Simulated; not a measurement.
**SiBi (built on the sites of a database entry of SnSb): phonons up a ladder of methods**

Aim: how much do the phonons of SiBi (built on the sites of a database entry of SnSb) hang on the functional and the potentials, and what does each cost?

Method: DFT PBEsol, scalar-relativistic, plane waves, PAW, in the first sound run; inputs show where later runs differ.

Most raw output is cut from this account.

The structure was built from a prototype and need not be the compound's stable phase.

## Step 1: Starting point

Symmetry: Fm-3m, No. 225, cubic system. The conventional cell has a = 5.885 Å, b = 5.885 Å, c = 5.885 Å, α = 90.00°, β = 90.00°, γ = 90.00°. Nearest to Si lie 6 Bi at 2.94 Å. Nearest to Bi lie 6 Si at 2.94 Å. Farther neighbours are not listed.

## Step 2: Bringing the structure to rest

Harmonic phonons are second derivatives at a point where the forces vanish, and they are wanted at zero stress, so atoms and cell are relaxed first.

The input, input.yaml:

```yaml
crystal:
  lattice:
    - [0.0, 2.9425, 2.9425]
    - [2.9425, 0.0, 2.9425]
    - [2.9425, 2.9425, 0.0]
  atoms:
    - { symbol: Si, position: [0.0, 0.0, 0.0] }
    - { symbol: Bi, position: [0.5, 0.5, 0.5] }
kpoints:
  mp_grid: { grid: [12, 12, 12] }
hamiltonian:
  xc: pbesol
scf:
  occupations: { method: gaussian, width: 0.1 }
output:
  forces: true
  stress: true
  eigenvalues: true
  write_density: true
  write_potential: true
  elf: true
  volumetric_format: npy
relax:
  adjacent_minimum: "off"
  f_tol: 0.005
  max_steps: 80
  cell: { stress_tol: 0.05 }
```

Run with:

```bash
$ dft run input.yaml --threads 4 --pin off --max-ram 14336MiB --backend cpu --events-out ev --progress --plain --runs-dir out
```

Elapsed: 4.7 s, on 4 threads of Arm Neoverse V1, shared host; peak memory 0.39 GiB; 17 s of CPU time.

Relaxation path:

| step | energy less that of the first step (eV) | largest force component (eV/Å) | pressure (GPa) | volume (Å³) |
| --- | --- | --- | --- | --- |
| 1 | 0.0000 | 0.0000 | -2.76 | 50.95 |
| 2 | -0.0098 | 0.0000 | 2.33 | 47.22 |
| 3 | -0.0202 | 0.0000 | -0.17 | 48.86 |
| 4 | -0.0203 | 0.0000 | -0.01 | 48.74 |
| 5* | -0.0199 | 0.0000 | -0.01 | 48.74 |

Relaxation steps marked * repeat the geometry before them on a plane-wave basis chosen anew for their cell, so energy and pressure can jump there.

The run keeps the 48 symmetry operations that it works with, so distortions that break them were not tested.

| conventional cell, symmetrised | before | after | change |
| --- | --- | --- | --- |
| a (Å) | 5.885 | 5.799 | -1.5 % |
| b (Å) | 5.885 | 5.799 | -1.5 % |
| c (Å) | 5.885 | 5.799 | -1.5 % |
| volume (Å³/atom) | 25.48 | 24.37 | -4.3 % |

Final coordinates:

```
Si Bi
1.0
     0.00000    2.89931    2.89931
     2.89931    0.00000    2.89931
     2.89931    2.89931    0.00000
Si Bi
1 1
Direct
  0.00000 0.00000 0.00000
  0.50000 0.50000 0.50000
```

This step gave:

```yaml
pressure: -0.01014 GPa
volume_per_atom: 24.37 Å³
gap_on_the_k_mesh: 0 eV
```

Valence density in the ac plane of the conventional cell at fractional y = 0.000, with atoms of Si and Bi within 0.2 Å of it. It is the smooth field of the valence electrons, not physical close to the nuclei.

Ten even steps from '0' (0.1 e/Å³) to '9' (7.4 e/Å³), each cell a mean:
```
0000003785100000
0000001342000000
0000000000000000
0000000000000000
0000000000000000
3200000000000013
8510000000000037
9620000000000148
6410000000000025
1100000000000001
0000000000000000
0000000000000000
0000000110000000
0000002563100000
0000014896200000
```
Columns run along a (5.8 Å), rows up along c (5.8 Å), edges of the conventional cell, whose origin can differ from the input's. Atoms in or near the plane, at fractional coordinates: Si at (0.00, 0.00), Si at (0.50, 0.50), Bi at (0.50, 0.00), Bi at (0.00, 0.50).

Electrostatic potential energy in the ac plane of the conventional cell at fractional y = 0.000, with atoms of Si and Bi within 0.2 Å of it. With pseudopotentials it is smooth inside the atoms' cores, unlike the true potential.

Values in eV, 15 rows by 16 columns, each cell a mean:
```
-51 -34  -5   7   7  -6 -45 -81 -86 -65 -20   4   9   3 -21 -46
-23 -10   4  10  10   3 -16 -41 -48 -28  -4   7  10   7  -3 -19
  4   6  10  12  12   9   4  -2  -4   1   7  11  12  11   8   4
  8   9  11  12  12  12  10   8   8   9  11  12  12  12  10   8
 -1   3   8  11  12  11   9   6   5   7  10  12  12  10   5   0
-44 -25  -3   8  11   8  -2 -16 -20  -8   5  10  10   3 -14 -37
-84 -63 -19   4   9   3 -20 -45 -50 -33  -5   8   7  -5 -43 -80
-88 -74 -25   3   8   1 -26 -52 -57 -40  -8   7   7  -8 -53 -86
-73 -48 -12   5   9   5 -12 -35 -40 -23  -1   9   8  -2 -31 -66
-22 -10   3   9  11   9   4  -4  -7   0   7  11  11   6  -4 -18
  5   7  10  12  12  12  10   8   8   9  11  12  12  11   8   5
  8   9  11  12  12  11   9   6   5   7  10  12  12  12  10   8
 -4   2   8  11  11   7  -2 -14 -18  -8   4  10  11  10   5  -2
-37 -21   0   9   8  -1 -29 -63 -70 -46 -11   6  10   5 -11 -33
-57 -40  -8   7   7  -8 -52 -86 -88 -73 -24   3   8   1 -26 -52
```
Columns run along a (5.8 Å; values clipped at the 3rd and 97th percentile), rows up along c (5.8 Å), edges of the conventional cell, whose origin can differ from the input's. Atoms in or near the plane, at fractional coordinates: Si at (0.00, 0.00), Si at (0.50, 0.50), Bi at (0.50, 0.00), Bi at (0.00, 0.50).

ELF in the ac plane of the conventional cell at fractional y = 0.000, with atoms of Si and Bi within 0.2 Å of it. It is the smooth field of the valence electrons, not physical close to the nuclei.

Ten even steps from '_' (0.13) to '@' (0.77), each cell a mean:
```
++**@@%%++==--____..====**@@%%++
%%@@%%**--====----====--==##@@%%
@@%%++::..::========--::..==##@@
**++--____..==++**++--____::==**
====--....--##@@@@%%++::..::====
--====--==##@@%%%%@@%%++--====--
__..====**@@%%++++**@@%%++==--__
____====##@@%%++****@@%%++==::__
..--====**%%%%****##@@##====--..
====------**%%@@@@@@##==::--====
++==--..__::++##%%**==..__::--==
##**--..__::==++++==--..__::++##
@@@@##==::--========--::::++%%@@
**##@@##======....--====++%%@@##
****@@%%++==::____..====##@@%%++
```
Columns run along a (5.8 Å), rows up along c (5.8 Å), edges of the conventional cell, whose origin can differ from the input's. Atoms in or near the plane, at fractional coordinates: Si at (0.00, 0.00), Si at (0.50, 0.50), Bi at (0.50, 0.00), Bi at (0.00, 0.50).

In this step the volume went from 25.48 to 24.37 Å³/atom.

## Step 3: Relaxing to small forces for the phonons

Phonons need a cell at rest on their own settings, so the relaxation is repeated with tight tolerances on forces and stress, using the mesh and the filling of the phonon run that follows.

The input, input.yaml:

```yaml
crystal:
  lattice:
    - [0.0, 2.8993117088, 2.8993117088]
    - [2.8993117088, 0.0, 2.8993117088]
    - [2.8993117088, 2.8993117088, 0.0]
  atoms:
    - { symbol: Si, position: [0.0, 0.0, 0.0] }
    - { symbol: Bi, position: [0.5, 0.5, 0.5] }
kpoints:
  mp_grid: { grid: [12, 12, 12] }
hamiltonian:
  xc: pbesol
scf:
  occupations: { method: methfessel_paxton, width: 0.2 }
output:
  forces: true
  stress: true
  eigenvalues: true
relax:
  adjacent_minimum: "off"
  f_tol: 0.001
  max_steps: 60
  cell: { stress_tol: 0.01 }
```

It took 4.1 s on 4 threads; peak memory 0.38 GiB; 13 s of CPU time.

Little changed from the start: no atom moved by 0.005 Å and no cell edge by 0.1 %.

This step gave:

- pressure: -1.10e-4 GPa
- volume per atom: 24.36 Å³

The forces vanish by symmetry and the pressure is 0.000 GPa, within the tolerances set. The cell now holds 24.36 Å³/atom.

## Step 4: Phonons at this level, cutoff 420 eV, level PBEsol, PAW

Phonons at the base level, against which the other rungs are read.

The input, input.yaml:

```yaml
crystal:
  lattice:
    - [0.0, 2.8989496066, 2.8989496066]
    - [2.8989496066, 0.0, 2.8989496066]
    - [2.8989496066, 2.8989496066, 0.0]
  atoms:
    - { symbol: Si, position: [0.0, 0.0, 0.0] }
    - { symbol: Bi, position: [0.5, 0.5, 0.5] }
kpoints:
  mp_grid: { grid: [12, 12, 12] }
hamiltonian:
  xc: pbesol
scf:
  occupations: { method: methfessel_paxton, width: 0.2 }
output:
  eigenvalues: true
phonons:
  method: dfpt
  qmesh: [2, 2, 2]
  temperatures: { t_max: 1000, t_step: 50 }
  qpath:
    path:
      - [[0.0, 0.0, 0.0], [0.5, 0.0, 0.5], [0.625, 0.25, 0.625]]
      - [[0.375, 0.375, 0.75], [0.0, 0.0, 0.0], [0.5, 0.5, 0.5], [0.5, 0.25, 0.75], [0.5, 0.0, 0.5]]
    npoints: 10
```

It took 41 s on 4 threads; peak memory 1.1 GiB; 2.6 min of CPU time.

Numbers from this step:

```yaml
sum_rule_residual_before_enforcement: 1.92e-4 eV/Å²
lowest_frequency_on_the_path: 0 cm⁻¹
point_group: m-3m
highest_frequency_on_the_path_or_at_a_solved_wavevector: 255.4 cm⁻¹
mean_frequency: 128.5 cm⁻¹
debye_temperature_second_moment: 267 K
logarithmic_mean_frequency: 111 cm⁻¹
highest_optical_mode_at_the_zone_centre_no_lo_to_term: 139.9 cm⁻¹
lowest_optical_zone_centre_mode: 139.9 cm⁻¹
lowest_mode_on_the_q_mesh_acoustic_modes_at_gamma_apart: 26.68 cm⁻¹
zero_point_energy_per_atom: 23.89 meV
heat_capacity_at_300_k: 23.99 J/(mol atoms K)
vibrational_entropy_at_300_k: 41.14 J/(mol atoms K)
edges_of_the_widest_gap_between_branches_on_path_and_mesh: 97.8, 125.4 cm⁻¹
```

Patterns of degenerate modes are one choice out of their space. Modes at Γ, with each element's share of the kinetic energy:

| mode | frequency (cm⁻¹) | symmetry | Si % | Bi % |
| --- | --- | --- | --- | --- |
| 1 | 0.0 | acoustic | 12 | 88 |
| 2 | 0.0 | acoustic | 12 | 88 |
| 3 | 0.0 | acoustic | 12 | 88 |
| 4 | 139.9 | T1u | 88 | 12 |
| 5 | 139.9 | T1u | 88 | 12 |
| 6 | 139.9 | T1u | 88 | 12 |

Displacements in mode 4 (139.9 cm⁻¹), the largest set to 1:
```
Si1  0.00  1.00 -0.70
Bi2  0.00 -0.13  0.09
```

Interpolated from a 2×2×2 q mesh, rough between the solved points. Phonon branches along the path, in cm⁻¹:

| point | branch 1 | branch 2 | branch 3 | branch 4 | branch 5 | branch 6 |
| --- | --- | --- | --- | --- | --- | --- |
| Γ | 0 | 0 | 0 | 140 | 140 | 140 |
| halfway | 49 | 49 | 75 | 169 | 169 | 185 |
| X | 27 | 27 | 49 | 125 | 125 | 178 |
| halfway | 38 | 43 | 55 | 136 | 142 | 183 |
| U | 54 | 65 | 65 | 160 | 176 | 195 |
| jump to K | 54 | 65 | 65 | 160 | 176 | 195 |
| halfway | 62 | 66 | 80 | 184 | 195 | 209 |
| Γ | 0 | 0 | 0 | 140 | 140 | 140 |
| halfway | 61 | 61 | 74 | 182 | 182 | 204 |
| L | 79 | 79 | 98 | 219 | 219 | 255 |
| halfway | 69 | 73 | 84 | 191 | 203 | 224 |
| W | 61 | 62 | 62 | 161 | 186 | 186 |
| halfway | 46 | 49 | 58 | 144 | 153 | 186 |
| X | 27 | 27 | 49 | 125 | 125 | 178 |

Acoustic zeros apart, the lowest mode solved is real, 26.7 cm⁻¹.

## Step 5: Relaxation at the next level, cutoff 420 eV, level LDA, PAW

LDA is the simplest rung. It overbinds, so a smaller cell is to be expected. The cell is relaxed at this level first, starting from the base cell; the level goes from PBEsol, PAW to LDA, PAW.

This step: DFT LDA, scalar-relativistic, plane waves, PAW.

input.yaml, the sections that differ from step 4:

```yaml
hamiltonian:
  xc: lda
output:
  forces: true
  stress: true
  eigenvalues: true
  write_density: true
  write_potential: true
  elf: true
  volumetric_format: npy
relax:
  adjacent_minimum: "off"
  f_tol: 0.001
  max_steps: 60
  cell: { stress_tol: 0.01 }
# crystal, kpoints, scf: as in step 4
# phonons: removed
```

Elapsed: 4.9 s, on 4 threads; peak memory 0.38 GiB.

The steps of the relaxation:

| step | energy less that of the first step (eV) | largest force component (eV/Å) | pressure (GPa) | volume (Å³) |
| --- | --- | --- | --- | --- |
| 1 | 0.0000 | 0.0000 | -1.27 | 48.73 |
| 2 | -0.0012 | 0.0000 | 1.17 | 47.09 |
| 3 | -0.0038 | 0.0000 | -0.04 | 47.86 |
| 4 | -0.0038 | 0.0000 | 0.00 | 47.83 |
| 5* | -0.0036 | 0.0000 | 0.00 | 47.83 |

Relaxation steps marked * repeat the geometry before them on a plane-wave basis chosen anew for their cell, so energy and pressure can jump there.

Forces are held to the 48 operations that the run works with; a distortion that breaks them can't arise in this run.

| conventional cell, symmetrised | before | after | change |
| --- | --- | --- | --- |
| a (Å) | 5.798 | 5.762 | -0.6 % |
| b (Å) | 5.798 | 5.762 | -0.6 % |
| c (Å) | 5.798 | 5.762 | -0.6 % |
| volume (Å³/atom) | 24.36 | 23.92 | -1.8 % |

Final coordinates:

```xyz
2
Lattice="0.0000 2.8812 2.8812 2.8812 0.0000 2.8812 2.8812 2.8812 0.0000" Properties=species:S:1:pos:R:3 pbc="T T T"
Si    0.0000    0.0000    0.0000
Bi    2.8812    2.8812    2.8812
```

This step gave:

| Item | Value |
| --- | --- |
| pressure | -0.001862 GPa |
| volume per atom | 23.92 Å³ |

Electrostatic potential energy in the ac plane of the conventional cell at fractional y = 0.000, with atoms of Si and Bi within 0.2 Å of it. With pseudopotentials it is smooth inside the atoms' cores, unlike the true potential.

Ten even steps from '_' (-87 eV) to '@' (13 eV), each cell a mean:
```
--++%%@@@@%%==____..**@@@@@@**--
**##@@@@@@%%**==--++%%@@@@@@%%**
%%@@@@@@@@@@%%%%##%%@@@@@@@@@@@@
@@@@@@@@@@@@@@@@@@@@@@@@@@@@@@@@
%%@@@@@@@@@@@@@@@@@@@@@@@@@@@@@@
**##%%@@@@@@@@%%##%%@@@@@@@@%%**
..--##@@@@@@##++==**%%@@@@%%++..
__..**%%@@%%**----==##@@@@##--__
__..**@@@@@@**----++%%@@@@%%==__
--++%%@@@@@@%%****##@@@@@@%%**==
##%%@@@@@@@@@@@@%%@@@@@@@@@@%%%%
@@@@@@@@@@@@@@@@@@@@@@@@@@@@@@@@
@@@@@@@@@@@@@@@@%%@@@@@@@@@@@@@@
##%%@@@@@@@@%%****##%%@@@@@@@@%%
==**%%@@@@%%++....--##@@@@@@##++
--==##@@@@##--____..**%%@@%%**--
```
Columns run along a (5.8 Å; values clipped at the 3rd and 97th percentile), rows up along c (5.8 Å), edges of the conventional cell, whose origin can differ from the input's. Atoms in or near the plane, at fractional coordinates: Si at (0.00, 0.00), Si at (0.50, 0.50), Bi at (0.50, 0.00), Bi at (0.00, 0.50).

Valence density in the ac plane of the conventional cell at fractional y = 0.000, with atoms of Si and Bi within 0.2 Å of it. It is the smooth field of the valence electrons, not physical close to the nuclei.

Ten even steps from '0' (0.1 e/Å³) to '9' (7.5 e/Å³), each cell a mean:
```
0000003785100000
0000001342000000
0000000010000000
0000000000000000
0000000000000000
2100000000000001
6410000000000025
9620000000000148
8510000000000037
4200000000000013
1000000000000000
0000000000000000
0000000000000000
0000000121000000
0000002564100000
0000014896200000
```
Columns run along a (5.8 Å), rows up along c (5.8 Å), edges of the conventional cell, whose origin can differ from the input's. Atoms in or near the plane, at fractional coordinates: Si at (0.00, 0.00), Si at (0.50, 0.50), Bi at (0.50, 0.00), Bi at (0.00, 0.50).

ELF in the ac plane of the conventional cell at fractional y = 0.000, with atoms of Si and Bi within 0.2 Å of it. It is the smooth field of the valence electrons, not physical close to the nuclei.

Values, 16 rows by 16 columns, each cell a mean:
```
0.49 0.56 0.76 0.67 0.48 0.43 0.33 0.14 0.13 0.23 0.41 0.44 0.57 0.75 0.67 0.49
0.66 0.71 0.70 0.53 0.40 0.40 0.41 0.33 0.30 0.39 0.41 0.39 0.45 0.63 0.71 0.67
0.77 0.70 0.53 0.32 0.26 0.33 0.40 0.43 0.43 0.42 0.37 0.29 0.27 0.43 0.63 0.75
0.59 0.51 0.35 0.19 0.16 0.26 0.40 0.48 0.49 0.45 0.33 0.19 0.16 0.27 0.45 0.57
0.44 0.42 0.34 0.22 0.19 0.32 0.53 0.67 0.69 0.61 0.42 0.24 0.19 0.29 0.39 0.44
0.40 0.42 0.39 0.34 0.35 0.53 0.70 0.76 0.76 0.73 0.62 0.42 0.33 0.37 0.41 0.41
0.19 0.31 0.42 0.42 0.51 0.70 0.71 0.56 0.53 0.62 0.73 0.61 0.45 0.42 0.39 0.23
0.17 0.19 0.40 0.44 0.59 0.77 0.66 0.49 0.56 0.53 0.76 0.69 0.49 0.43 0.30 0.13
0.13 0.23 0.41 0.44 0.57 0.75 0.67 0.49 0.49 0.56 0.76 0.67 0.48 0.43 0.33 0.14
0.30 0.39 0.41 0.39 0.45 0.63 0.71 0.67 0.66 0.71 0.70 0.53 0.40 0.40 0.41 0.33
0.43 0.42 0.37 0.29 0.27 0.43 0.63 0.75 0.77 0.70 0.53 0.32 0.26 0.33 0.40 0.43
0.49 0.45 0.33 0.19 0.16 0.27 0.45 0.57 0.59 0.51 0.35 0.19 0.16 0.26 0.40 0.48
0.69 0.61 0.42 0.24 0.19 0.29 0.39 0.44 0.44 0.42 0.34 0.22 0.19 0.32 0.53 0.67
0.76 0.73 0.62 0.42 0.33 0.37 0.41 0.41 0.40 0.42 0.39 0.34 0.35 0.53 0.70 0.76
0.53 0.62 0.73 0.61 0.45 0.42 0.39 0.23 0.19 0.31 0.42 0.42 0.51 0.70 0.71 0.56
0.56 0.53 0.76 0.69 0.49 0.43 0.30 0.13 0.17 0.19 0.40 0.44 0.59 0.77 0.66 0.49
```
Columns run along a (5.8 Å), rows up along c (5.8 Å), edges of the conventional cell, whose origin can differ from the input's. Atoms in or near the plane, at fractional coordinates: Si at (0.00, 0.00), Si at (0.50, 0.50), Bi at (0.50, 0.00), Bi at (0.00, 0.50).

The volume is 23.92 Å³/atom, -1.8 % against the base level.

## Step 6: Phonons at this level, cutoff 420 eV, level LDA, PAW

Phonons at this level's own cell.

The input, input.yaml:

```yaml
crystal:
  lattice:
    - [0.0, 2.8811799415, 2.8811799415]
    - [2.8811799415, 0.0, 2.8811799415]
    - [2.8811799415, 2.8811799415, 0.0]
  atoms:
    - { symbol: Si, position: [0.0, 0.0, 0.0] }
    - { symbol: Bi, position: [0.5, 0.5, 0.5] }
kpoints:
  mp_grid: { grid: [12, 12, 12] }
hamiltonian:
  xc: lda
scf:
  occupations: { method: methfessel_paxton, width: 0.2 }
output:
  eigenvalues: true
phonons:
  method: dfpt
  qmesh: [2, 2, 2]
  temperatures: { t_max: 1000, t_step: 50 }
  qpath:
    path:
      - [[0.0, 0.0, 0.0], [0.5, 0.0, 0.5], [0.625, 0.25, 0.625]]
      - [[0.375, 0.375, 0.75], [0.0, 0.0, 0.0], [0.5, 0.5, 0.5], [0.5, 0.25, 0.75], [0.5, 0.0, 0.5]]
    npoints: 10
```

The job ended after 39 s (4 threads; peak memory 1 GiB; 2.5 min of CPU time).

Patterns of degenerate modes are one choice out of their space. Modes at Γ, with each element's share of the kinetic energy:

| mode | frequency (cm⁻¹) | symmetry | Si % | Bi % |
| --- | --- | --- | --- | --- |
| 1 | 0.0 | acoustic | 12 | 88 |
| 2 | 0.0 | acoustic | 12 | 88 |
| 3 | 0.0 | acoustic | 12 | 88 |
| 4 | 140.2 | T1u | 88 | 12 |
| 5 | 140.2 | T1u | 88 | 12 |
| 6 | 140.2 | T1u | 88 | 12 |

The highest optical mode at the zone centre (no LO-TO term) is 140.2 cm⁻¹, +0.3 cm⁻¹ against the base run, at a volume -1.8 % from the base. Acoustic zeros apart, the lowest mode solved is real, 28.8 cm⁻¹.

## Step 7: Relaxation at the next level, cutoff 420 eV, level PBE, PAW

PBE is the common GGA; it tends to give cells a little large. The cell is relaxed at this level first, starting from the base cell; the level goes from PBEsol, PAW to PBE, PAW.

This step: DFT PBE, scalar-relativistic, plane waves, PAW.

The input, input.yaml:

```yaml
crystal:
  lattice:
    - [0.0, 2.8989496066, 2.8989496066]
    - [2.8989496066, 0.0, 2.8989496066]
    - [2.8989496066, 2.8989496066, 0.0]
  atoms:
    - { symbol: Si, position: [0.0, 0.0, 0.0] }
    - { symbol: Bi, position: [0.5, 0.5, 0.5] }
kpoints:
  mp_grid: { grid: [12, 12, 12] }
hamiltonian:
  xc: pbe
scf:
  occupations: { method: methfessel_paxton, width: 0.2 }
output:
  forces: true
  stress: true
  eigenvalues: true
  write_density: true
  write_potential: true
  elf: true
  volumetric_format: npy
relax:
  adjacent_minimum: "off"
  f_tol: 0.001
  max_steps: 60
  cell: { stress_tol: 0.01 }
```

The job ended after 4.6 s (4 threads; peak memory 0.39 GiB; 16 s of CPU time).

Relaxation path:

| step | energy less that of the first step (eV) | largest force component (eV/Å) | pressure (GPa) | volume (Å³) |
| --- | --- | --- | --- | --- |
| 1 | 0.0000 | 0.0000 | 2.77 | 48.73 |
| 2 | -0.0070 | 0.0000 | -1.78 | 52.43 |
| 3 | -0.0167 | 0.0000 | -0.15 | 50.92 |
| 4 | -0.0168 | 0.0000 | 0.00 | 50.79 |
| 5* | -0.0171 | 0.0000 | -0.01 | 50.79 |

Relaxation steps marked * repeat the geometry before them on a plane-wave basis chosen anew for their cell, so energy and pressure can jump there.

Forces are held to the 48 operations that the run works with; a distortion that breaks them can't arise in this run.

| conventional cell, symmetrised | before | after | change |
| --- | --- | --- | --- |
| a (Å) | 5.798 | 5.879 | +1.4 % |
| b (Å) | 5.798 | 5.879 | +1.4 % |
| c (Å) | 5.798 | 5.879 | +1.4 % |
| volume (Å³/atom) | 24.36 | 25.40 | +4.2 % |

Final coordinates:

```xyz
2
Lattice="0.0000 2.9394 2.9394 2.9394 0.0000 2.9394 2.9394 2.9394 0.0000" Properties=species:S:1:pos:R:3 pbc="T T T"
Si    0.0000    0.0000    0.0000
Bi    2.9394    2.9394    2.9394
```

The volume is 25.40 Å³/atom, +4.2 % against the base level.

(Part 1 of 2 ends here.)

[Logs are printed without paths, hosts, clocks, repeated set-up lines and the standing remarks that a program may print on its own settings, such as how far it seeks lower states.]

[Hosts, paths, dates, database ids (printed as entryN), source tags and the programs' standing remarks are cut or masked in the printed files.]
